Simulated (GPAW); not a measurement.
# As K-edge XANES of zinc-blende (GaAs)₁₋ₓ(AlAs)ₓ at x = 0.125

Aim: the As K edge in zinc-blende (GaAs)₁₋ₓ(AlAs)ₓ at x = 0.125, one member of a composition series.

Method: X-ray absorption from dipole matrix elements to empty bands, plane-wave PAW PBE, in GPAW 26.7.0.

## Step 1: The starting structure

The cell holds 16 atoms: 7 Ga, 8 As and 1 Al. Cell: a = 7.996 Å, b = 7.996 Å, c = 7.996 Å, α = 60.0°, β = 60.0°, γ = 60.0°. 16-atom zinc-blende cell, 1 of 8 Ga sites taken by Al at random, lattice constants typed for the ends and interpolated (Vegard).

## Step 2: Relaxation

Bond lengths around the absorber set the edge shape, so the atoms are relaxed before any spectrum.

relax.py

```python
import numpy as np
from ase import Atoms
from ase.parallel import parprint, paropen
from gpaw import GPAW, PW, FermiDirac, Mixer, MixerDif, setup_paths
from ase.optimize import BFGS

atoms = Atoms('GaAsGaAsGaAsGaAsGaAsGaAsAlAsGaAs',
    cell=[[0, 5.654, 5.654],
     [5.654, 0, 5.654],
     [5.654, 5.654, 0]],
    scaled_positions=[[0.000364, 0.001012, 0.998268],
     [0.124078, 0.125942, 0.125118],
     [0.998807, 0.001275, 0.503389],
     [0.126097, 0.123525, 0.624572],
     [0.995375, 0.501567, 0.004311],
     [0.123052, 0.627952, 0.124161],
     [0.998288, 0.501541, 0.500228],
     [0.121412, 0.618702, 0.622024],
     [0.499568, 0.003255, 0.000565],
     [0.626453, 0.126755, 0.124938],
     [0.500465, 0.002411, 0.500542],
     [0.627776, 0.125815, 0.627041],
     [0.501757, 0.501048, 0.999412],
     [0.62263, 0.625218, 0.129283],
     [0.498053, 0.500605, 0.501827],
     [0.624217, 0.625584, 0.624589]],
    pbc=True)
atoms.calc = GPAW(legacy_gpaw=True, mode=PW(400, force_complex_dtype=True), xc='PBE', setups={},
    kpts={'size': (3, 3, 3), 'gamma': True}, occupations=FermiDirac(0.08),
    charge=0, mixer=Mixer(0.1, 5, 50), maxiter=150,
    convergence={'density': 0.0001, 'eigenstates': 1e-6}, txt='relax.txt')
steps = []
opt = BFGS(atoms, logfile='-')
opt.attach(lambda: steps.append([atoms.get_potential_energy(), float(np.linalg.norm(atoms.get_forces(), axis=1).max())]))
done = opt.run(fmax=0.05, steps=30)
out = dict(done=bool(done), steps=steps, frac=atoms.get_scaled_positions().tolist())
import json
with paropen('out.json', 'w') as f:
    json.dump(out, f)
```

Run with:

```console
$ OMP_NUM_THREADS=1 mpirun -n 4 gpaw python relax.py
```

Numbers of over 12 decimals in the logs are rounded to 6 here.

Log:

```text
Input parameters:
  convergence: {density: 0.0001,
                eigenstates: 1e-06}
  kpts: {gamma: True,
         size: (3, 3, 3)}
  maxiter: 150
  mixer: {backend: pulay,
          beta: 0.1,
          method: separate,
          nmaxold: 5,
          weight: 50}
  mode: {ecut: 400.0,
         force_complex_dtype: True,
         name: pw}
  occupations: {fixmagmom: False,
                name: fermi-dirac,
[...]
Forces in eV/Ang:
[...]
14 Ga   -0.01615    0.00020    0.01417
 15 As   -0.01404    0.01306    0.00667
Step     Time          Energy          fmax
BFGS:    0 02:27:00      -66.701015        1.184752
BFGS:    1 02:27:19      -66.737772        0.813397
BFGS:    2 02:27:43      -66.776926        0.107425
BFGS:    3 02:27:57      -66.778028        0.089131
BFGS:    4 02:28:10      -66.778467        0.079851
BFGS:    5 02:28:24      -66.779029        0.034729
[key lines of the parts left out:]
Converged after 6 iterations.
Dipole moment: (-27.756930, -27.168410, -26.918460) |e|*Ang
Free energy:    -66.779029
Fermi level: 5.24982
```

Wall time 2.1 min (4 MPI ranks of Arm Neoverse V1, shared host); peak memory 0.32 GiB; 8.3 min of CPU time.

In 5 steps the energy fell by 78 meV (energies extrapolated to zero smearing) and the largest force to 0.035 eV/Å. Atom 8 (As; the text counts from 1, the script from 0) is among those that moved most, by 0.06 Å.

## Step 3: The field without a hole

The ground state comes first: it tells whether the system has a gap, which decides how the excited electron is treated.

scf.py

```python
import numpy as np
from ase import Atoms
from ase.parallel import parprint, paropen
from gpaw import GPAW, PW, FermiDirac, Mixer, MixerDif, setup_paths
from gpaw.test import gen
setup_paths.insert(0, '.')
gen('As', name='nch1s', xcname='PBE', corehole=(1, 0, 0), write_xml=True)
from gpaw.mpi import world
world.barrier()

atoms = Atoms('GaAsGaAsGaAsGaAsGaAsGaAsAlAsGaAs',
    cell=[[0, 5.654, 5.654],
     [5.654, 0, 5.654],
     [5.654, 5.654, 0]],
    scaled_positions=[[0.0002771, 0.0011362, 0.9995288],
     [0.123968, 0.1259637, 0.1261633],
     [0.0012546, 0.9978324, 0.5011189],
     [0.1262432, 0.1247346, 0.624294],
     [0.9973442, 0.5013161, 0.0013959],
     [0.1267006, 0.6255984, 0.1230652],
     [0.9977422, 0.4998143, 0.4982937],
     [0.1220815, 0.6232799, 0.6263336],
     [0.4990655, 0.0017495, 0.0020972],
     [0.6248799, 0.1285277, 0.1249373],
     [0.5015873, 0.0015381, 0.5002966],
     [0.6258728, 0.1256143, 0.6267846],
     [0.4998948, 0.5017049, 0.0001626],
     [0.6218775, 0.6263961, 0.1266115],
     [0.4971151, 0.5008747, 0.5022095],
     [0.6224832, 0.6261204, 0.6269746]],
    pbc=True)
atoms.calc = calc = GPAW(legacy_gpaw=True, mode=PW(400, force_complex_dtype=True), xc='PBE', setups={1: 'nch1s'},
    kpts={'size': (3, 3, 3), 'gamma': True}, occupations=FermiDirac(0.05),
    charge=0, mixer=Mixer(0.1, 5, 50), maxiter=150,
    convergence={'density': 0.0001, 'eigenstates': 1e-6}, txt='scf.txt')
energy = atoms.get_potential_energy() + calc.get_reference_energy()
ef = calc.get_fermi_level()
out = dict(energy=energy, fermi=ef, forces=atoms.get_forces().tolist())
parprint(f'all-electron energy {energy:.4f} eV, Fermi level {ef:.4f} eV')
ev = np.array([[calc.get_eigenvalues(k, s) for k in range(len(calc.get_ibz_k_points()))] for s in range(calc.get_number_of_spins())])
out['homo'], out['lumo'], out['counts'] = ev[ev < ef].max(), ev[ev > ef].min(), sorted(set((ev < ef).sum((0, 2)).tolist()))
out['filled'] = (ev[:, 0] < ef).sum(1).tolist()
import json
with paropen('out.json', 'w') as f:
    json.dump(out, f)
```

Run with:

```console
$ OMP_NUM_THREADS=1 mpirun -n 4 gpaw python scf.py
```

Log:

```text
Input parameters:
  convergence: {density: 0.0001,
                eigenstates: 1e-06}
  kpts: {gamma: True,
         size: (3, 3, 3)}
  maxiter: 150
  mixer: {backend: pulay,
          beta: 0.1,
          method: separate,
          nmaxold: 5,
          weight: 50}
  mode: {ecut: 400.0,
         force_complex_dtype: True,
         name: pw}
  occupations: {fixmagmom: False,
                name: fermi-dirac,
                width: 0.05}
  setups: {1: nch1s}
  xc: PBE

Initialize ...

[... PAW data sets ...]

Reference energy: -868819.913579  # eV

Spin-paired calculation

[... convergence settings ...]
Symmetries present (total): 1
  [... symmetry matrices ...]

27 k-points: 3 x 3 x 3 Monkhorst-Pack grid
14 k-points in the irreducible part of the Brillouin zone
       k-points in crystal coordinates                weights
   0:     0.00000000    0.00000000    0.00000000          1/27
   1:     0.00000000    0.00000000    0.33333333          2/27
   2:     0.00000000    0.33333333   -0.33333333          2/27
   3:     0.00000000    0.33333333    0.00000000          2/27
   4:     0.00000000    0.33333333    0.33333333          2/27
   5:     0.33333333   -0.33333333   -0.33333333          2/27
   6:     0.33333333   -0.33333333    0.00000000          2/27
   7:     0.33333333   -0.33333333    0.33333333          2/27
   8:     0.33333333    0.00000000   -0.33333333          2/27
   9:     0.33333333    0.00000000    0.00000000          2/27
          ...
  13:     0.33333333    0.33333333    0.33333333          2/27

Wave functions: Plane wave expansion
  Cutoff energy: 400.000 eV
  Number of coefficients (min, max): 6534, 6615
  Pulay-stress correction: 0.000000 eV/Ang^3 (de/decut=0.000000)
  Using FFTW library
  Wavefunction extrapolation:
    Improved wavefunction reuse through dual PAW basis

Occupation numbers: Fermi-Dirac:
  width: 0.0500  # eV

Eigensolver
   Davidson(niter=2)

Densities:
  Coarse grid: 40*40*40 grid
  Fine grid: 80*80*80 grid
  Total Charge: 0.000000

Density mixing:
  Method: separate
  Backend: pulay
  Linear mixing parameter: 0.1
  old densities: 5
  Width of damping distribution: 1.1
  Damping of long wavelength oscillations: 50

[... Hamiltonian set-up ...]
Number of atoms: 16
Number of atomic orbitals: 64
Number of bands in calculation: 43
Number of valence electrons: 64
Bands to converge: occupied

... initialized

Initializing position-dependent things.

Density initialized from atomic densities
Creating initial wave functions:
  43 bands from LCAO basis set

                          Ga
                 Ga
                            As

                    As
                        Ga
                     As
             AsAl          AsGa
                 Ga
                  As
        Ga
                    As
                        Ga
           As

Atomic positions and initial magnetic moments

Positions:
   0 Ga     5.657760    5.652903    0.007991    ( 0.0000,  0.0000,  0.0000)
   1 As     1.425526    1.414242    1.413114    ( 0.0000,  0.0000,  0.0000)
   2 Ga     8.475071    2.840420    5.648838    ( 0.0000,  0.0000,  0.0000)
   3 As     4.235008    4.243537    1.419028    ( 0.0000,  0.0000,  0.0000)
   4 Ga     2.842334    5.646877    8.473425    ( 0.0000,  0.0000,  0.0000)
   5 As     4.232944    1.412176    4.253499    ( 0.0000,  0.0000,  0.0000)
   6 Ga     5.643303    8.458587    8.467184    ( 0.0000,  0.0000,  0.0000)
[...]
13 As     4.257505    4.231957    7.057739    ( 0.0000,  0.0000,  0.0000)
  14 Ga     5.671438    5.650181    5.642634    ( 0.0000,  0.0000,  0.0000)
  15 As     7.084999    7.064434    7.059605    ( 0.0000,  0.0000,  0.0000)

Unit cell:
           periodic     x           y           z      points  spacing
  1. axis:    yes    0.000000    5.654000    5.654000    40     0.1632
  2. axis:    yes    5.654000    0.000000    5.654000    40     0.1632
  3. axis:    yes    5.654000    5.654000    0.000000    40     0.1632

  Lengths:   7.995963   7.995963   7.995963
  Angles:   60.000000  60.000000  60.000000

Effective grid spacing dv^(1/3) = 0.1781

iter:   1   -67.544903
iter:   2   -67.263297   -2.31  -0.85
iter:   3   -66.855611   -1.63  -0.90
iter:   4   -66.800568   -3.21  -1.38
iter:   5   -66.806891   -2.53  -1.48
iter:   6   -66.793935c  -3.00  -1.95
iter:   7   -66.782639c  -4.32  -2.01
iter:   8   -66.778725c  -4.34  -2.24
iter:   9   -66.778985c  -5.16  -2.54
iter:  10   -66.777940c  -4.65  -2.61
iter:  11   -66.778049c  -5.11  -3.35
iter:  12   -66.777937c  -5.83  -3.09
iter:  13   -66.777941c  -6.74c -3.62
iter:  14   -66.777940c  -7.57c -3.69
iter:  15   -66.777940c  -7.48c -3.84
iter:  16   -66.777940c  -7.46c -4.26c

Converged after 16 iterations.

Dipole moment: (-27.757652, -27.168170, -26.919107) |e|*Ang

Energy contributions relative to reference atoms: (reference = -868819.913579)

Kinetic:       +207.502717
Potential:     -183.206892
External:        +0.000000
XC:             -91.178847
Entropy (-ST):   -0.000083
Local:           +0.105122
SIC:             +0.000000
--------------------------
Free energy:    -66.777982
Extrapolated:   -66.777940

Showing only first 2 kpts
 Kpt  Band  Eigenvalues  Occupancy
  0    30      4.84613    1.99910
  0    31      4.84802    1.99907
  0    32      5.56144    0.00273
  0    33      5.91155    0.00000

  1    30      4.48798    2.00000
  1    31      4.48984    2.00000
  1    32      6.21594    0.00000
  1    33      6.63719    0.00000

Fermi level: 5.23159

Gap: 0.713 eV
Transition (v -> c):
  (s=0, k=0, n=31, [0.00, 0.00, 0.00]) -> (s=0, k=0, n=32, [0.00, 0.00, 0.00])
No difference between direct/indirect transitions

Forces in eV/Ang:
  0 Ga   -0.00342   -0.00011   -0.01067
  1 As   -0.00510   -0.00297    0.00712
  2 Ga    0.02728   -0.01954    0.00420
  3 As    0.01048   -0.00051   -0.00803
  4 Ga    0.00472    0.00548   -0.00702
  5 As    0.01712   -0.00512   -0.01313
  6 Ga    0.02316    0.02100    0.01933
[...]
13 As   -0.01258    0.01123    0.00342
 14 Ga   -0.01497   -0.00009    0.01389
 15 As   -0.00834    0.01235    0.00542
Scalar-relativistic atomic PBE calculation for As (Arsenic, Z=33)
Core hole in 1s state (1s occupation: 2.0)
600 radial gridpoints.
|------------------------------------------------|
|------------------------------------------------|
[... the atom generator's iteration count ...]

Energy contributions:
-------------------------
Kinetic:    +2302.762658
XC:           -83.595879
Potential:  -4479.359419
-------------------------
Total:      -2260.192640

state      eigenvalue         ekin         rmax
-----------------------------------------------
1s^2.0 :  -430.411635   551.249601        0.030
2s^2.0 :   -54.613586   106.674080        0.170
2p^6.0 :   -47.910665   103.785672        0.136
3s^2.0 :    -6.990179    24.693859        0.522
3p^6.0 :    -4.913004    22.195959        0.521
3d^10.0:    -1.493755    17.032069        0.477
4s^2.0 :    -0.532368     3.019714        1.617
4p^3.0 :    -0.190938     1.759224        1.985
-----------------------------------------------
(units: Bohr and Hartree)

Generating PAW setup
Kinetic energy of the core from tauc = 2318.288972328952
Cutoffs:
rc(s)=2.000
rc(p)=2.000
rc(d)=2.000
rc(vbar)=1.800
rc(comp)=2.000
rc(nct)=2.000

Kinetic energy of the core states: 2291.445558
Charge: 0.0
Core electrons: 28.0
Valence electrons: 5.0
Pseudo-core charge: 1.207321
Shape function alpha=2.500
Pseudo-electron charge 6.663542
state    eigenvalue         norm
--------------------------------
4s(2) :    -0.532368     1.194216
*s    :     0.467632
4p(3) :    -0.190938     1.022597
*p    :     0.809062
*d    :     0.000000
--------------------------------

Diagonalizing with gridspacing h=0.050

state   all-electron     PAW
-------------------------------
4s:      -0.532368    -0.532674
4p:      -0.190938    -0.191179
*d:                    0.035724
*f:                    0.070513
-------------------------------
all-electron energy -868886.6915 eV, Fermi level 5.2316 eV
```

Run time: 43 s. Hardware: 4 MPI ranks; peak memory 0.32 GiB; 2.8 min of CPU time.

The mesh shows a gap of 0.71 eV. The excited electron is kept all the same, so that all members of the series, with or without a gap, are treated alike.

## Step 4: Cell without a hole, the energy reference

The photon energy needs a difference of total energies, so the cell and mesh of the coming hole run are first run without a hole.

Edit scf.py of step 3 so:

```diff
@@ -32,3 +32,3 @@
 atoms.calc = calc = GPAW(legacy_gpaw=True, mode=PW(400, force_complex_dtype=True), xc='PBE', setups={1: 'nch1s'},
-    kpts={'size': (3, 3, 3), 'gamma': True}, occupations=FermiDirac(0.05),
+    kpts={'size': (3, 3, 3), 'gamma': True}, occupations=FermiDirac(0.02),
     charge=0, mixer=Mixer(0.1, 5, 50), maxiter=150,
```

Log:

```text
Input parameters:
  convergence: {density: 0.0001,
                eigenstates: 1e-06}
  kpts: {gamma: True,
         size: (3, 3, 3)}
  maxiter: 150
  mixer: {backend: pulay,
          beta: 0.1,
          method: separate,
          nmaxold: 5,
          weight: 50}
  mode: {ecut: 400.0,
         force_complex_dtype: True,
         name: pw}
  occupations: {fixmagmom: False,
                name: fermi-dirac,
[...]
4s(2) :    -0.532368     1.194216
*s    :     0.467632
4p(3) :    -0.190938     1.022597
*p    :     0.809062
*d    :     0.000000
--------------------------------

Diagonalizing with gridspacing h=0.050

state   all-electron     PAW
-------------------------------
4s:      -0.532368    -0.532674
4p:      -0.190938    -0.191179
*d:                    0.035724
*f:                    0.070513
-------------------------------
all-electron energy -868886.6916 eV, Fermi level 5.2152 eV
[key lines of the parts left out:]
Converged after 16 iterations.
Dipole moment: (-27.757609, -27.168128, -26.919081) |e|*Ang
Free energy:    -66.777972
Fermi level: 5.21518
```

The job ended after 42 s (4 MPI ranks; peak memory 0.32 GiB; 2.8 min of CPU time).

Reference energy: -868886.692 eV with the cores included.

[end of part 1 of 3]

[Banner, clock and machine lines of the logs are left out without a mark of their own.]

[Logs are printed without paths, hosts, clocks, repeated set-up lines and the standing remarks that a program may print on its own settings, such as how far it seeks lower states.]

[Hosts, paths, dates, database ids (printed as entryN), source tags and the programs' standing remarks are cut or masked in the printed files.]

[Lists of maxima count a maximum above −3 eV only where it reaches 4 % of the highest in the window and stands out from its surroundings by 2 % of it (1.5 % where it reaches 55 %); shoulders and weaker maxima are passed over, and of the rest the first, up to two pre-edge ones and the few strongest are named.]
